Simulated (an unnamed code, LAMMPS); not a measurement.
# Structural relaxation of amorphous 31Ga2O3-69TiO2 (mol %) (116 atoms), part 2 of 2

Wanted: the relaxed structure of amorphous 31Ga2O3-69TiO2 (mol %) (116 atoms) and its electronic structure.

unnamed code; Kohn-Sham DFT, PBE, PAW (set soft_2), plane waves.

The cell: 20 Ga, 22 Ti and 74 O. The quench rate of 20 K/ps is many orders above laboratory rates. The starting topology of bonds comes from the classical model. Sampling is at Γ alone, for a cell whose shortest periodic width is 11 Å.

So far. Step 4 (Relaxation): The relaxation changed the energy by -58.9 meV/atom, and atoms moved by 0.26 Å r.m.s., 0.78 Å at most.

### Step 6. Single point at the relaxed geometry

One more single point at the end of the walk gives the fuller output and checks the residual forces.

Input file input.yaml:

```yaml
crystal:
  lattice:
    - [11.02051, 0.0, 0.0]
    - [0.0, 11.02051, 0.0]
    - [0.0, 0.0, 11.02051]
  atoms:
    - { symbol: Ga, position: [0.75804, 0.78921, 0.47688] }
    - { symbol: Ga, position: [0.55374, 0.34355, 0.22311] }
    - { symbol: Ga, position: [0.36647, 0.22833, 0.08849] }
    - { symbol: Ga, position: [0.07124, 0.79786, 0.54223] }
    - { symbol: Ga, position: [0.6453, 0.57469, 0.342] }
    - { symbol: Ga, position: [0.14213, 0.05136, 0.03228] }
    - { symbol: Ga, position: [0.04147, 0.09635, 0.42733] }
    - { symbol: Ga, position: [0.63927, 0.87931, 0.98456] }
    - { symbol: Ga, position: [0.59809, 0.29425, 0.48899] }
    - { symbol: Ga, position: [0.85682, 0.41656, 0.48862] }
    - { symbol: Ga, position: [0.57213, 0.81142, 0.71901] }
    - { symbol: Ga, position: [0.03346, 0.52708, 0.65807] }
    - { symbol: Ga, position: [0.68433, 0.6196, 0.96146] }
    - { symbol: Ga, position: [0.34822, 0.91001, 0.89258] }
    - { symbol: Ga, position: [0.30712, 0.39559, 0.60574] }
    - { symbol: Ga, position: [0.36393, 0.94299, 0.19547] }
    - { symbol: Ga, position: [0.47794, 0.08249, 0.65434] }
    - { symbol: Ga, position: [0.11191, 0.30623, 0.25471] }
    - { symbol: Ga, position: [0.99114, 0.25941, 0.0056] }
    - { symbol: Ga, position: [0.22409, 0.0027, 0.59769] }
    - { symbol: Ti, position: [0.34986, 0.18208, 0.37627] }
    - { symbol: Ti, position: [0.05036, 0.56663, 0.34087] }
    - { symbol: Ti, position: [0.75918, 0.04832, 0.56095] }
    - { symbol: Ti, position: [0.84282, 0.75496, 0.73248] }
    - { symbol: Ti, position: [0.61045, 0.55117, 0.624] }
    - { symbol: Ti, position: [0.84289, 0.75943, 0.2] }
    - { symbol: Ti, position: [0.34972, 0.48893, 0.34746] }
    - { symbol: Ti, position: [0.12385, 0.79667, 0.81796] }
    - { symbol: Ti, position: [0.88086, 0.01468, 0.84163] }
    - { symbol: Ti, position: [0.12578, 0.59361, 0.0505] }
    - { symbol: Ti, position: [0.84838, 0.23064, 0.27462] }
    - { symbol: Ti, position: [0.31714, 0.67429, 0.64759] }
    - { symbol: Ti, position: [0.04048, 0.24512, 0.69869] }
    - { symbol: Ti, position: [0.42961, 0.67335, 0.07977] }
    - { symbol: Ti, position: [0.65119, 0.99227, 0.22402] }
    - { symbol: Ti, position: [0.44829, 0.84755, 0.4447] }
    - { symbol: Ti, position: [0.61686, 0.15476, 0.94987] }
    - { symbol: Ti, position: [0.80804, 0.38476, 0.81687] }
    - { symbol: Ti, position: [0.38002, 0.48022, 0.89751] }
    - { symbol: Ti, position: [0.85287, 0.48413, 0.12236] }
    - { symbol: Ti, position: [0.1368, 0.83948, 0.27995] }
    - { symbol: Ti, position: [0.31295, 0.1873, 0.82358] }
    - { symbol: O, position: [0.13586, 0.66701, 0.66171] }
    - { symbol: O, position: [0.72626, 0.53735, 0.49152] }
    - { symbol: O, position: [0.50938, 0.137, 0.83232] }
    - { symbol: O, position: [0.98508, 0.53031, 0.49291] }
    - { symbol: O, position: [0.36596, 0.24927, 0.68007] }
    - { symbol: O, position: [0.73443, 0.0195, 0.92335] }
    - { symbol: O, position: [0.7089, 0.75412, 0.85492] }
    - { symbol: O, position: [0.70909, 0.14115, 0.24039] }
    - { symbol: O, position: [0.69578, 0.73095, 0.62494] }
    - { symbol: O, position: [0.88946, 0.12333, 0.50289] }
    - { symbol: O, position: [0.36189, 0.11187, 0.21827] }
    - { symbol: O, position: [0.32891, 0.02285, 0.74107] }
    - { symbol: O, position: [0.32831, 0.50267, 0.74547] }
    - { symbol: O, position: [0.56676, 0.01435, 0.07685] }
    - { symbol: O, position: [0.86181, 0.2992, 0.11458] }
    - { symbol: O, position: [0.40063, 0.61724, 0.22498] }
    - { symbol: O, position: [0.32963, 0.33971, 0.44437] }
    - { symbol: O, position: [0.17961, 0.46554, 0.28791] }
    - { symbol: O, position: [0.34927, 0.32215, 0.93594] }
    - { symbol: O, position: [0.5141, 0.88403, 0.86076] }
    - { symbol: O, position: [0.75148, 0.3082, 0.41513] }
    - { symbol: O, position: [0.52837, 0.7123, 0.4375] }
    - { symbol: O, position: [0.9623, 0.12012, 0.27338] }
    - { symbol: O, position: [0.7234, 0.25689, 0.86719] }
    - { symbol: O, position: [0.13439, 0.39073, 0.64856] }
    - { symbol: O, position: [0.308, 0.84335, 0.32491] }
    - { symbol: O, position: [0.31087, 0.09039, 0.98311] }
    - { symbol: O, position: [0.73059, 0.72179, 0.32349] }
    - { symbol: O, position: [0.35878, 0.06724, 0.49964] }
    - { symbol: O, position: [0.4877, 0.66271, 0.68819] }
    - { symbol: O, position: [0.174, 0.9584, 0.16916] }
    - { symbol: O, position: [0.89544, 0.36919, 0.65115] }
    - { symbol: O, position: [0.11298, 0.89909, 0.67379] }
    - { symbol: O, position: [0.5276, 0.92339, 0.59624] }
    - { symbol: O, position: [0.02162, 0.46695, 0.07963] }
    - { symbol: O, position: [0.07879, 0.66731, 0.91758] }
    [... 32 atom lines left out ...]
    - { symbol: O, position: [0.31553, 0.81208, 0.55822] }
    - { symbol: O, position: [0.69359, 0.46445, 0.20747] }
    - { symbol: O, position: [0.90904, 0.58864, 0.25857] }
    - { symbol: O, position: [0.51986, 0.22605, 0.3563] }
    - { symbol: O, position: [0.11692, 0.14238, 0.58801] }
    - { symbol: O, position: [0.51335, 0.93283, 0.30246] }
kpoints:
  mp_grid: { grid: [1, 1, 1] }
hamiltonian:
  xc: pbe
scf:
  occupations: { method: fixed }
output:
  forces: true
  stress: true
  populations: true
  dos:
    method: { smearing: { sigma: 0.1 } }
    de: 0.1
    projected: { site_lists: { Ga: [Ga], O: [O], Ti: [Ti] } }
  eigenvalues: true
  write_density: true
  write_potential: true
  volumetric_format: npy
```

Launch:

```sh
$ dft run input.yaml --threads 4 --pin off --max-ram 8192MiB --backend cpu --events-out ev --progress --plain --runs-dir out
```

Wall time 13 s (4 threads of AMD EPYC 9R45, shared host); peak memory 2.4 GiB.

The run gave:

```yaml
free_energy: -172736.8102 eV
free_energy_per_atom: -1489.1104 eV/atom
scf_cycles: 12
pressure: 2.489 GPa
r_m_s_force_component: 0.00857 eV/Å
longest_force: 0.03833 eV/Å
fermi_energy: 7.256 eV
spacing_of_highest_filled_and_lowest_empty_level: 2.632 eV
spilling_of_the_projection: 0.003467
```

Löwdin charges by element and coordination (they lack the spilled electrons, 0.029 e an atom on average):

```csv
element,coordination,atoms,mean charge (e),spread,least,most
Ga,all,20,0.965,0.018,0.934,1.02
Ga,4,4,0.964,0.0101,0.958,0.982
Ga,5,12,0.966,0.0201,0.943,1.02
Ga,6,4,0.962,0.0168,0.934,0.979
O,all,74,-0.630,0.0413,-0.721,-0.531
O,2,14,-0.571,0.0265,-0.628,-0.531
O,3,52,-0.639,0.0283,-0.719,-0.574
O,4,8,-0.675,0.0262,-0.721,-0.633
Ti,all,22,1.39,0.0288,1.31,1.46
Ti,4,3,1.36,0.032,1.31,1.39
Ti,5,10,1.39,0.0236,1.36,1.44
Ti,6,9,1.41,0.0202,1.38,1.46
```

States in the cell by windows of 1 eV, zero at the Fermi level; the larger projections on atomic orbitals stand beside the total:

```csv
from (eV),to (eV),total,O p,Ti d,Ga d
-14,-13,88.8,1.3,0.1,86.5
-13,-12,111.1,1.5,0.3,103.5
-12,-7,0.0,0.0,0.0,0.0
-7,-6,16.6,10.0,1.0,0.1
-6,-5,23.3,14.5,1.6,0.2
-5,-4,55.3,39.5,7.7,0.3
-4,-3,87.6,65.4,13.6,0.5
-3,-2,88.8,71.9,10.4,0.6
-2,-1,100.1,87.6,7.5,0.7
-1,0,71.0,66.0,3.0,0.4
0,1,1.2,1.1,0.1,0.0
1,2,0.0,0.0,0.0,0.0
2,3,19.4,1.8,16.1,0.0
3,4,74.0,10.1,57.8,0.0
4,5,62.0,11.9,41.1,0.0
```

With fixed occupations the program's Fermi level is the highest filled level; weight inside the gap is the broadening of levels at its edges.

Between -26 and -14 eV lie 148 more states.

The stored curve holds about 792 of the 968 electrons; the rest, give or take the few that broadening carries across the Fermi level, lie in deeper levels below its range.

The levels nearest the highest filled one (over half full), pooled over k-points and spins:

```
level less the highest filled one (eV)  occupation
                                -0.321           2
                                -0.274           2
                                -0.239           2
                                -0.186           2
                               -0.0335           2
                                     0           2
                                  2.63           0
                                  2.75           0
                                  2.78           0
                                  2.82           0
                                  2.87           0
                                  2.89           0
```

Mean Löwdin charges: Ga +0.96, O -0.63, Ti +1.39 e (they miss 0.35 % of the electrons, so they add up to more than the cell's charge). The largest share in the top eV of filled states is O p (94 % of the projected weight), and in the lowest eV of empty states Ti d (82 % of the projected weight).

The surroundings of O54, which has 4 bonded neighbours where the commonest count for O is 3, nearest first, numbered as they follow in the input and with coordinates relative to it.

| atom | x | y | z | distance (Å) | bonds | Löwdin charge (e) |
| --- | --- | --- | --- | --- | --- | --- |
| O54 | 0.00 | 0.00 | 0.00 | 0.00 | 4 | -0.63 |
| Ga20 | -1.16 | -0.22 | -1.58 | 1.97 | 6 | 0.98 |
| Ga17 | 1.64 | 0.66 | -0.96 | 2.01 | 6 | 0.96 |
| Ti42 | -0.18 | 1.81 | 0.91 | 2.04 | 6 | 1.40 |
| Ga14 | 0.21 | -1.24 | 1.67 | 2.09 | 6 | 0.97 |
| O45 | 1.99 | 1.26 | 1.01 | 2.56 | 3 | -0.59 |
| O47 | 0.41 | 2.50 | -0.67 | 2.62 | 3 | -0.59 |
| O71 | 0.33 | 0.49 | -2.66 | 2.73 | 3 | -0.63 |
| O69 | -0.20 | 0.74 | 2.67 | 2.78 | 4 | -0.67 |
| O75 | -2.38 | -1.36 | -0.74 | 2.84 | 3 | -0.66 |
| O62 | 2.04 | -1.53 | 1.32 | 2.87 | 3 | -0.65 |
| O96 | -1.72 | -1.18 | 1.99 | 2.88 | 3 | -0.59 |
| O101 | -1.95 | 1.99 | 0.87 | 2.92 | 2 | -0.54 |
| O76 | 2.19 | -1.10 | -1.60 | 2.92 | 3 | -0.69 |
| O98 | -0.37 | -2.88 | 0.68 | 2.98 | 3 | -0.65 |
| O111 | -0.15 | -2.32 | -2.02 | 3.08 | 3 | -0.57 |
| O115 | -2.34 | 1.32 | -1.69 | 3.17 | 3 | -0.61 |

The column of bonds counts only the pairs O-Ti within 2.64 Å, O-Ga within 2.43 Å; other neighbours, such as metal atoms beside each other in a compound, aren't counted, and periodic images can show an atom twice.

### Step 7. What came out

* energy change in the relaxation: -58.91 meV/atom
* r.m.s. displacement: 0.2584 Å
* largest displacement: 0.7777 Å
* free energy per atom: -1489.1104 eV/atom
* pressure: 2.489 GPa
* r.m.s. force component: 0.00857 eV/Å
* gap (highest filled to lowest empty level): 2.632 eV
* wall time of the 3 DFT runs: 1.9 min

**Reading.** Relaxation lowers the energy by 58.9 meV/atom and moves atoms by 0.26 Å r.m.s.; the r.m.s. force component goes from 0.71 to 0.0086 eV/Å. By the final cutoffs 13 of 223 bonded pairs parted and 6 joined. First to last step the energy falls by 6.834 eV; the largest move, 0.78 Å, is that of O74. The O-Ga bonds change most in mean length: from 2.055 Å (spread 0.128) to 1.972 Å (spread 0.113), and their number from 108 to 100. With the cutoffs above, 60 % of Ga atoms have 5, 70 % of O atoms have 3 and 45 % of Ti atoms have 5 bonded neighbours. Counting bonds to Ga alone, not to Ti, 38 % of the oxygens join two of these atoms and 35 % one; 8 % join three; 19 % join none. Between filled and empty levels lie 2.63 eV (at Γ alone); a semilocal functional tends to put such gaps too low. In a disordered cell it changes from sample to sample, and tail or defect levels can set it.

**Limits.** The starting topology of bonds comes from the classical model; in DFT 13 of its 223 bonded pairs passed out of the cutoffs and 6 came within them. The pressure of 2.5 GPa says that the cell would expand at this level of theory.

[Logs are printed without paths, hosts, clocks, repeated set-up lines and the standing remarks that a program may print on its own settings, such as how far it seeks lower states.]

[Hosts, paths, dates, database ids (printed as entryN), source tags and the programs' standing remarks are cut or masked in the printed files.]
